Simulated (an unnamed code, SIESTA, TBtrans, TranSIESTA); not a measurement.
## Green-function transport: two Ag(111) faces with their outer planes 3.3 Å apart

Which level of theory is enough for the transmission of two Ag(111) faces with their outer planes 3.3 Å apart? The current runs along the third cell vector; the first and last atoms are layers of the leads.

Calculated with SIESTA 5.4.2, TranSIESTA 5.4.2, TBtrans 5.4.2 and the unnamed code; PBE, numerical atomic orbitals (DZP), PseudoDojo norm-conserving files converted to PSML; other levels are named step by step, in the first sound run; inputs show where later runs differ.

Most raw output is cut from this account.

## (1) The starting structure

The cell holds 12 atoms: 12 Ag. Cell: a = 2.934 Å, b = 2.934 Å, c = 29.656 Å, α = 90.0°, β = 90.0°, γ = 60.0°. Regions: left electrode layer, 3 atoms (3 Ag); scattering region, 6 atoms (6 Ag); right electrode layer, 3 atoms (3 Ag). The structure's axis is c.

As a file:

```xyz
12
Lattice="2.9345 0.0000 0.0000 1.4672 2.5413 0.0000 0.0000 0.0000 29.6560" Properties=species:S:1:pos:R:3 pbc="T T T"
Ag    0.0000    0.0000    1.1980
Ag    1.4672    0.8471    3.5940
Ag    2.9345    1.6942    5.9900
Ag    0.0000    0.0000    8.3860
Ag    1.4672    0.8471   10.7820
Ag    2.9345    1.6942   13.1780
Ag    0.0000    0.0000   16.4780
Ag    1.4672    0.8471   18.8740
Ag    2.9345    1.6942   21.2700
Ag    0.0000    0.0000   23.6660
Ag    1.4672    0.8471   26.0620
Ag    2.9345    1.6942   28.4580
```

## (2) One principal layer of the lead

The half-infinite leads enter through self-energies, which come from the Hamiltonian of one bulk principal layer. This run also gives the lead's Fermi level, to which the junction is matched.

ELEC.fdf

```
SystemLabel ELEC
NumberOfAtoms 3
NumberOfSpecies 1
%block ChemicalSpeciesLabel
  1 47 Ag
%endblock ChemicalSpeciesLabel
LatticeConstant 1.0 Ang
%block LatticeVectors
  2.934493 0.000000 0.000000
  1.467247 2.541346 0.000000
  0.000000 0.000000 7.188011
%endblock LatticeVectors
AtomicCoordinatesFormat Ang
%block AtomicCoordinatesAndAtomicSpecies
  0.000000 0.000000 1.198002 1
  1.467247 0.847115 3.594005 1
  2.934493 1.694230 5.990009 1
%endblock AtomicCoordinatesAndAtomicSpecies
XC.Functional GGA
XC.Authors PBE
PAO.BasisSize DZP
PAO.EnergyShift 0.01 Ry
PAO.SplitNorm 0.15
Mesh.Cutoff 300 Ry
ElectronicTemperature 300 K
Spin non-polarized
MaxSCFIterations 200
SCF.MustConverge true
SCF.DM.Tolerance 0.0001
SCF.H.Tolerance 0.001 eV
SCF.Mixer.Method Pulay
SCF.Mixer.Weight 0.05
SCF.Mixer.History 10
WriteMullikenPop 1
%block kgrid.MonkhorstPack
  10 0 0 0.0
  0 10 0 0.0
  0 0 14 0.0
%endblock kgrid.MonkhorstPack
Diag.ParallelOverK true
TS.HS.Save true
TS.DE.Save true
```

Launch:

```sh
$ OMP_NUM_THREADS=1 mpirun -n 4 siesta ELEC.fdf > dzp.lead.out
```

This step gave:

```yaml
free_energy: -12651.3968 eV
fermi_energy: -2.131 eV
orbitals: 57
largest_coupling_past_the_next_principal_layer: 0 eV
```

SIESTA lists orbital radii in bohr. The longest on the lead's atoms, 6.90 bohr, is 3.65 Å, so two such orbitals overlap up to 7.30 Å; the nearest atoms of layers two apart are 9.73 Å apart. The projectors of the pseudopotentials let the Hamiltonian reach a little farther than the overlap.

A principal layer may touch only the next one. The stored Hamiltonian has no element past the next layer.

## (3) The junction at zero bias, case PBE, DZP

This step: PBE, numerical atomic orbitals (DZP), PseudoDojo norm-conserving files converted to PSML; open system by non-equilibrium Green functions (TranSIESTA 5.4.2).

Now the junction itself. A periodic cycle gives a start, then the density is found from Green functions with open boundaries, summed on a complex contour that starts below the deepest valence shell.

DEV.fdf

```
SystemLabel DEV
NumberOfAtoms 12
NumberOfSpecies 1
%block ChemicalSpeciesLabel
  1 47 Ag
%endblock ChemicalSpeciesLabel
LatticeConstant 1.0 Ang
%block LatticeVectors
  2.934493 0.000000 0.000000
  1.467247 2.541346 0.000000
  0.000000 0.000000 29.656040
%endblock LatticeVectors
AtomicCoordinatesFormat Ang
%block AtomicCoordinatesAndAtomicSpecies
  0.000000 0.000000 1.198002 1
  1.467247 0.847115 3.594005 1
  2.934493 1.694230 5.990009 1
  0.000000 0.000000 8.386013 1
  1.467247 0.847115 10.782016 1
  2.934493 1.694230 13.178020 1
  0.000000 0.000000 16.478020 1
  1.467247 0.847115 18.874024 1
  2.934493 1.694230 21.270027 1
  0.000000 0.000000 23.666031 1
  1.467247 0.847115 26.062034 1
  2.934493 1.694230 28.458038 1
%endblock AtomicCoordinatesAndAtomicSpecies
XC.Functional GGA
XC.Authors PBE
PAO.BasisSize DZP
PAO.EnergyShift 0.01 Ry
PAO.SplitNorm 0.15
Mesh.Cutoff 300 Ry
ElectronicTemperature 300 K
Spin non-polarized
MaxSCFIterations 200
SCF.MustConverge true
SCF.DM.Tolerance 0.002
SCF.H.Tolerance 0.03 eV
TS.SCF.DM.Tolerance 0.0001
TS.SCF.H.Tolerance 2.205e-04 Ry
SCF.Mixer.Method Pulay
SCF.Mixer.Weight 0.05
SCF.Mixer.History 10
WriteMullikenPop 1
%block kgrid.MonkhorstPack
  10 0 0 0.0
  0 10 0 0.0
  0 0 2 0.0
%endblock kgrid.MonkhorstPack
%block TS.Elecs
  Left
  Right
%endblock TS.Elecs
%block TS.Elec.Left
  HS ELEC.TSHS
  DM-init bulk
  chemical-potential Left
  semi-inf-direction -A3
  electrode-position 1
  bulk true
  Eta 0.0001 eV
  Out-of-core true
  tbt.Out-of-core false
%endblock TS.Elec.Left
%block TS.Elec.Right
  HS ELEC.TSHS
  DM-init bulk
  chemical-potential Right
  semi-inf-direction +A3
  electrode-position end -1
  bulk true
  Eta 0.0001 eV
  Out-of-core true
  tbt.Out-of-core false
%endblock TS.Elec.Right
%block TS.ChemPots
  Left
  Right
%endblock TS.ChemPots
%block TS.ChemPot.Left
  mu V/2
  contour.eq
    begin
      C-Left
      T-Left
    end
%endblock TS.ChemPot.Left
%block TS.Contour.C-Left
  part circle
  from -110.0 eV + V/2 to -10 kT + V/2
  points 40
  method g-legendre
%endblock TS.Contour.C-Left
%block TS.Contour.T-Left
  part tail
  from prev to inf
  points 10
  method g-fermi
%endblock TS.Contour.T-Left
%block TS.ChemPot.Right
  mu -V/2
  contour.eq
    begin
      C-Right
      T-Right
    end
%endblock TS.ChemPot.Right
%block TS.Contour.C-Right
  part circle
  from -110.0 eV - V/2 to -10 kT - V/2
  points 40
  method g-legendre
%endblock TS.Contour.C-Right
%block TS.Contour.T-Right
  part tail
  from prev to inf
  points 10
  method g-fermi
%endblock TS.Contour.T-Right
TS.Elecs.Neglect.Principal true
TS.Contours.Eq.Pole 2.5 eV
%block TS.Contours.nEq
  neq
%endblock TS.Contours.nEq
%block TS.Contour.nEq.neq
  part line
  from -|V|/2 - 5 kT to |V|/2 + 5 kT
  delta 0.02 eV
  method mid-rule
%endblock TS.Contour.nEq.neq
Diag.ParallelOverK true
SaveElectrostaticPotential true
DM.UseSaveDM true
SolutionMethod transiesta
TS.Voltage 0 eV
TS.SCF.dQ.Converge false
TS.Contours.nEq.Eta 0.005 eV
```

Launch:

```sh
$ OMP_NUM_THREADS=1 mpirun -n 4 siesta DEV.fdf > dzp.scf0.out
```

Numbers from this step:

```yaml
orbitals: 228
excess_charge_of_the_open_region: -0.0018 e
```

The open region is not held to a fixed charge; it ends 0.0018 electron under neutrality, which is small.

## (4) Transmission at zero bias, case PBE, DZP

This step: PBE, numerical atomic orbitals (DZP), PseudoDojo norm-conserving files converted to PSML; open system by non-equilibrium Green functions (TBtrans 5.4.2).

T(E) comes from the Green function of the saved Hamiltonian with both leads attached, energy by energy.

TBT.fdf

```
TS.Voltage 0 eV
%block TBT.k
  18 0 0 0.0
  0 18 0 0.0
  0 0 1 0.0
%endblock TBT.k
%block TBT.Contour.line
  from -1.02 eV to 1.02 eV
  delta 0.04 eV
  method mid-rule
%endblock TBT.Contour.line
TBT.T.Bulk true
TBT.DOS.Gf true
TBT.T.Eig 0
TBT.Elecs.Eta 0.0001 eV
%include DEV.fdf
```

Launch:

```sh
$ OMP_NUM_THREADS=1 mpirun -n 4 tbtrans TBT.fdf > dzp.tbt0.out
```

This step gave:

```yaml
transmission_at_the_fermi_level: 0.5532
open_channels_of_the_lead: 0.8053
conductance: 0.5559 G₀
conductance_per_area: 5.78e14 S/m²
```

One spin. Transmission against energy, zero at the Fermi level:

```csv
energy (eV),transmission
-1.000,0.448
-0.920,0.456
-0.880,0.460
-0.800,0.467
-0.720,0.474
-0.640,0.480
-0.600,0.483
-0.520,0.489
-0.440,0.498
-0.360,0.511
-0.320,0.518
-0.240,0.532
-0.160,0.546
-0.120,0.552
-0.040,0.555
0.000,0.553
0.040,0.558
0.120,0.567
0.160,0.571
0.240,0.578
0.320,0.582
0.360,0.582
0.440,0.577
0.520,0.582
0.600,0.576
0.640,0.580
0.720,0.591
0.800,0.605
0.880,0.618
0.920,0.624
1.000,0.632
```

At the mean Fermi level; k in fractions of b1, b2. Transmission by k, the first 40 of 164 rows:

```csv
k1,k2,weight,t
-0.4444,-2.09e-17,0.006173,0.4334
-0.3889,2.33e-17,0.006173,0.6795
-0.3333,-3.27e-18,0.006173,0.7367
-0.2778,1.98e-18,0.006173,0.7898
-0.2222,-1.04e-17,0.006173,0.8608
-0.1667,-1.64e-18,0.006173,0.9416
-0.1111,-5.22e-18,0.006173,0.9992
-0.05556,-2.61e-18,0.006173,6.03e-7
0,0,0.003086,3.31e-9
0.5,2.97e-17,0.003086,0.2047
-0.4444,0.05556,0.006173,0.2551
-0.3889,0.05556,0.006173,0.5888
-0.3333,0.05556,0.006173,0.7087
-0.2778,0.05556,0.006173,0.757
-0.2222,0.05556,0.006173,0.8166
-0.1667,0.05556,0.006173,0.892
-0.1111,0.05556,0.006173,0.9677
-0.05556,0.05556,0.006173,0.996
0,0.05556,0.006173,6.03e-7
0.05556,0.05556,0.006173,6.04e-7
0.1111,0.05556,0.006173,0.996
0.1667,0.05556,0.006173,0.9677
0.2222,0.05556,0.006173,0.892
0.2778,0.05556,0.006173,0.8166
0.3333,0.05556,0.006173,0.757
0.3889,0.05556,0.006173,0.7087
0.4444,0.05556,0.006173,0.5888
0.5,0.05556,0.006173,0.255
-0.4444,0.1111,0.006173,1.25e-12
-0.3889,0.1111,0.006173,0.3191
-0.3333,0.1111,0.006173,0.6396
-0.2778,0.1111,0.006173,0.7239
-0.2222,0.1111,0.006173,0.7709
-0.1667,0.1111,0.006173,0.8313
-0.1111,0.1111,0.006173,0.9031
-0.05556,0.1111,0.006173,0.9677
0,0.1111,0.006173,0.9992
0.05556,0.1111,0.006173,0.996
0.1111,0.1111,0.006173,0.9992
0.1667,0.1111,0.006173,0.9677
```

Mulliken DOS an atom, one spin over height of the atomic layer and energy from the Fermi level.

Ten even steps from '_' (0.083 states/eV) to '@' (0.179 states/eV), each cell a mean:
```
++##%%%%##++
##%%%%%%%%##
@@%%%%%%%%@@
@@********@@
==::++++::==
::::++++::::
..::++++::..
..::****::..
..--****--..
::==****==::
::++####++::
==**####**==
++##%%%%##++
##%%####%%##
@@%%####%%@@
%%**++++**%%
==::----::==
____----____
____----____
__..====..__
__::====::__
__::====::__
```
Columns: height of the atomic layer (Å) from 8.39 to 21.3 (not evenly spaced); rows upwards: energy from the Fermi level (eV) from -1 to 1.

One spin. Open channels of the lead against energy, zero at the Fermi level:

```csv
energy (eV),open channels of the lead
-1.000,0.670
-0.920,0.670
-0.880,0.670
-0.800,0.670
-0.720,0.670
-0.640,0.670
-0.600,0.670
-0.520,0.707
-0.440,0.744
-0.360,0.781
-0.320,0.818
-0.240,0.824
-0.160,0.824
-0.120,0.824
-0.040,0.824
0.000,0.805
0.040,0.805
0.120,0.805
0.160,0.805
0.240,0.805
0.320,0.805
0.360,0.805
0.440,0.805
0.520,0.805
0.600,0.805
0.640,0.842
0.720,0.879
0.800,0.879
0.880,0.879
0.920,0.879
1.000,0.879
```

One spin; device region. Density of states, device against energy, zero at the Fermi level; read off at these points:

energy (eV), density of states, device (states/eV) and a bar from the least value:
```
   -1.000       0.67 #######
   -0.920       0.65 ######
   -0.880       0.64 #####
   -0.800       0.61 ###
   -0.720       0.59 ##
   -0.640       0.57 #
   -0.600       0.56 
   -0.520       0.66 ######
   -0.440       0.84 ###################
   -0.360       0.95 ##########################
   -0.320       0.97 ############################
   -0.280       0.98 ############################
   -0.240       0.97 ############################
   -0.160       0.94 #########################
   -0.120       0.91 #######################
   -0.040       0.87 ####################
    0.000       0.82 #################
    0.040       0.80 ################
    0.120       0.76 #############
    0.160       0.74 ############
    0.240       0.72 ##########
    0.320       0.70 #########
    0.360       0.69 #########
    0.440       0.68 ########
    0.520       0.69 #########
    0.600       0.71 ##########
    0.640       0.81 #################
    0.720       0.98 ############################
    0.800       1.01 ##############################
    0.880       0.98 ############################
    0.920       0.95 ##########################
    1.000       0.90 #######################
```

The conductance is 0.556 G0. By hand: With G0 = 2e²/h = 77.48 µS, G = 0.556 × 77.48 µS = 43.1 µS, a resistance of 23.2 kΩ a cell. Per area that is a resistance of 0.00173 Ω µm², or 0.545 fΩ m² once the contact resistance of the lead's 0.8113 channels (thermal mean) is taken off.

## (5) The same cell by plane waves

This step: PBE, plane waves with PAW; transmission by layers (unnamed code).

Plane waves have no basis tied to the atoms, so this run checks the orbital bases from outside. It uses PAW potentials and a periodic cell whose end atoms stand for the leads. Level: PBE, plane waves with PAW; transmission by layers.

input.yaml

```yaml
crystal:
  lattice:
    - [2.9344931419, 0.0, 0.0]
    - [1.467246571, 2.5413456081, 0.0]
    - [0.0, 0.0, 29.6560397885]
  atoms:
    - { symbol: Ag, position: [0.0, 0.0, 0.0403965539] }
    - { symbol: Ag, position: [0.333333333, 0.333333333, 0.1211896616] }
    - { symbol: Ag, position: [0.666666667, 0.666666667, 0.2019827693] }
    - { symbol: Ag, position: [0.0, 0.0, 0.282775877] }
    - { symbol: Ag, position: [0.333333333, 0.333333333, 0.3635689847] }
    - { symbol: Ag, position: [0.666666667, 0.666666667, 0.4443620925] }
    - { symbol: Ag, position: [0.0, 0.0, 0.5556379075] }
    - { symbol: Ag, position: [0.333333333, 0.333333333, 0.6364310153] }
    - { symbol: Ag, position: [0.666666667, 0.666666667, 0.717224123] }
    - { symbol: Ag, position: [0.0, 0.0, 0.7980172307] }
    - { symbol: Ag, position: [0.333333333, 0.333333333, 0.8788103384] }
    - { symbol: Ag, position: [0.666666667, 0.666666667, 0.9596034461] }
kpoints:
  mp_grid: { grid: [10, 10, 1] }
hamiltonian:
  xc: pbe
scf:
  occupations: { method: fermi_dirac, width: 0.05 }
output:
  transmission: { leads: [[0, 3]], e_range: [-1.0, 1.0], de: 0.04, kmesh: [18, 18] }
  write_potential: true
  write_density: true
  volumetric_format: npy
```

Launch:

```sh
$ dft run input.yaml --threads 4 --pin off --max-ram 8192MiB --backend cpu --events-out ev --progress --plain --runs-dir out
```

The job ended after 43 s (4 threads; peak memory 0.92 GiB; 2.7 min of CPU time).

Numbers from this step:

| Property | Result |
| --- | --- |
| free energy | -91086.2290 eV |
| transmission at the Fermi level | 0.5426 |

One spin. Table of transmission by energy, zero at the Fermi level:

```csv
energy (eV),transmission
-1.000,0.462
-0.960,0.469
-0.880,0.474
-0.840,0.477
-0.800,0.478
-0.720,0.488
-0.680,0.487
-0.640,0.495
-0.560,0.501
-0.520,0.504
-0.440,0.513
-0.400,0.520
-0.360,0.527
-0.280,0.534
-0.240,0.548
-0.200,0.554
-0.120,0.569
-0.080,0.573
-0.040,0.574
0.000,0.543
0.040,0.575
0.080,0.581
0.120,0.584
0.200,0.592
0.240,0.594
0.280,0.596
0.360,0.599
0.400,0.600
0.440,0.593
0.520,0.597
0.560,0.600
0.640,0.599
0.680,0.604
0.720,0.610
0.800,0.624
0.840,0.631
0.880,0.637
0.960,0.647
1.000,0.651
```

One spin. Open channels of the lead against energy, zero at the Fermi level:

```csv
energy (eV),open channels of the lead
-1.000,0.670
-0.920,0.670
-0.880,0.670
-0.800,0.670
-0.720,0.670
-0.640,0.670
-0.600,0.670
-0.520,0.707
-0.440,0.744
-0.360,0.781
-0.320,0.781
-0.240,0.824
-0.160,0.824
-0.120,0.824
-0.040,0.824
0.000,0.806
0.040,0.806
0.120,0.806
0.160,0.806
0.240,0.806
0.320,0.806
0.360,0.806
0.440,0.806
0.520,0.806
0.600,0.861
0.640,0.843
0.720,0.880
0.800,0.880
0.880,0.880
0.920,0.880
1.000,0.880
```

The transmission at the Fermi level is 0.543.

The transmission at the Fermi level comes to 0.543.

## (6) Self-consistent junction, 0 V, case basis SZP

This step: PBE, numerical atomic orbitals (SZP), PseudoDojo norm-conserving files converted to PSML; open system by non-equilibrium Green functions (TranSIESTA 5.4.2).

Changed here: basis SZP. A smaller basis is cheaper as a rule and a larger one more complete; the conductance shows what that is worth. The electrode was run again at this level first.

Edit DEV.fdf of step 3 so:

```diff
@@ -29,3 +29,3 @@
 XC.Authors PBE
-PAO.BasisSize DZP
+PAO.BasisSize SZP
 PAO.EnergyShift 0.01 Ry
```

Launch:

```sh
$ OMP_NUM_THREADS=1 mpirun -n 4 siesta DEV.fdf > szp.scf0.out
```

The open region is not held to a fixed charge; it ends 0.0022 electron under neutrality, which is small.

## (7) Transmission at zero bias, case basis SZP

This step: PBE, numerical atomic orbitals (SZP), PseudoDojo norm-conserving files converted to PSML; open system by non-equilibrium Green functions (TBtrans 5.4.2).

TBT.fdf is that of step 4.

Launch:

```sh
$ OMP_NUM_THREADS=1 mpirun -n 4 tbtrans TBT.fdf > szp.tbt0.out
```

One spin. The transmission by energy, zero at the Fermi level:

energy (eV), transmission and a bar from the least value:
```
   -1.000      0.445 
   -0.920      0.452 #
   -0.880      0.456 ##
   -0.800      0.463 ###
   -0.720      0.470 ####
   -0.640      0.476 #####
   -0.600      0.479 ######
   -0.520      0.486 #######
   -0.440      0.496 ########
   -0.360      0.510 ##########
   -0.320      0.517 ############
   -0.240      0.531 ##############
   -0.160      0.543 ################
   -0.120      0.549 #################
   -0.040      0.559 ##################
    0.000      0.560 ###################
    0.040      0.555 ##################
    0.120      0.564 ###################
    0.160      0.568 ####################
    0.240      0.575 #####################
    0.320      0.581 ######################
    0.360      0.582 ######################
    0.440      0.575 #####################
    0.520      0.579 ######################
    0.600      0.580 ######################
    0.640      0.576 #####################
    0.720      0.588 #######################
    0.800      0.601 #########################
    0.880      0.615 ###########################
    0.920      0.622 ############################
    1.000      0.631 ##############################
```

The conductance is 0.558 G0, within 0.5 % of that of the case PBE, DZP. Per area that is a resistance of 0.00172 Ω µm², or 0.548 fΩ m² once the contact resistance of the lead's 0.8179 channels (thermal mean) is taken off.

## (8) Self-consistent junction, 0 V, case basis TZP

This step: PBE, numerical atomic orbitals (TZP), PseudoDojo norm-conserving files converted to PSML; open system by non-equilibrium Green functions (TranSIESTA 5.4.2).

Changed here: basis TZP. A smaller basis is cheaper as a rule and a larger one more complete; the conductance shows what that is worth. The electrode was run again at this level first.

Edit DEV.fdf of step 6 so:

```diff
@@ -29,3 +29,3 @@
 XC.Authors PBE
-PAO.BasisSize SZP
+PAO.BasisSize TZP
 PAO.EnergyShift 0.01 Ry
```

Launch:

```sh
$ OMP_NUM_THREADS=1 mpirun -n 4 siesta DEV.fdf > tzp.scf0.out
```

The open region is not held to a fixed charge; it ends 0.0018 electron under neutrality, which is small.

## (9) Transmission at zero bias, case basis TZP

This step: PBE, numerical atomic orbitals (TZP), PseudoDojo norm-conserving files converted to PSML; open system by non-equilibrium Green functions (TBtrans 5.4.2).

TBT.fdf is that of step 7.

Launch:

```sh
$ OMP_NUM_THREADS=1 mpirun -n 4 tbtrans TBT.fdf > tzp.tbt0.out
```

One spin. Table of transmission by energy, zero at the Fermi level:

energy (eV), transmission and a bar from the least value:
```
   -1.000      0.452 
   -0.920      0.460 #
   -0.880      0.464 ##
   -0.800      0.471 ###
   -0.720      0.478 ####
   -0.640      0.485 #####
   -0.600      0.488 ######
   -0.520      0.494 #######
   -0.440      0.503 ########
   -0.360      0.516 ##########
   -0.320      0.522 ###########
   -0.240      0.536 #############
   -0.160      0.550 ################
   -0.120      0.556 #################
   -0.040      0.562 ##################
    0.000      0.558 #################
    0.040      0.563 ##################
    0.120      0.572 ###################
    0.160      0.577 ####################
    0.240      0.584 #####################
    0.320      0.589 ######################
    0.360      0.589 ######################
    0.440      0.583 #####################
    0.520      0.588 ######################
    0.600      0.585 #####################
    0.640      0.587 ######################
    0.720      0.598 ########################
    0.800      0.611 ##########################
    0.880      0.624 ############################
    0.920      0.630 #############################
    1.000      0.639 ##############################
```

The conductance is 0.561 G0, 0.98 % over that of the case PBE, DZP. Per area that is a resistance of 0.00171 Ω µm², or 0.528 fΩ m² once the contact resistance of the lead's 0.8113 channels (thermal mean) is taken off.

[end of part 1 of 2]

[Logs are printed without paths, hosts, clocks, repeated set-up lines and the standing remarks that a program may print on its own settings, such as how far it seeks lower states.]

[Hosts, paths, dates, database ids (printed as entryN), source tags and the programs' standing remarks are cut or masked in the printed files.]
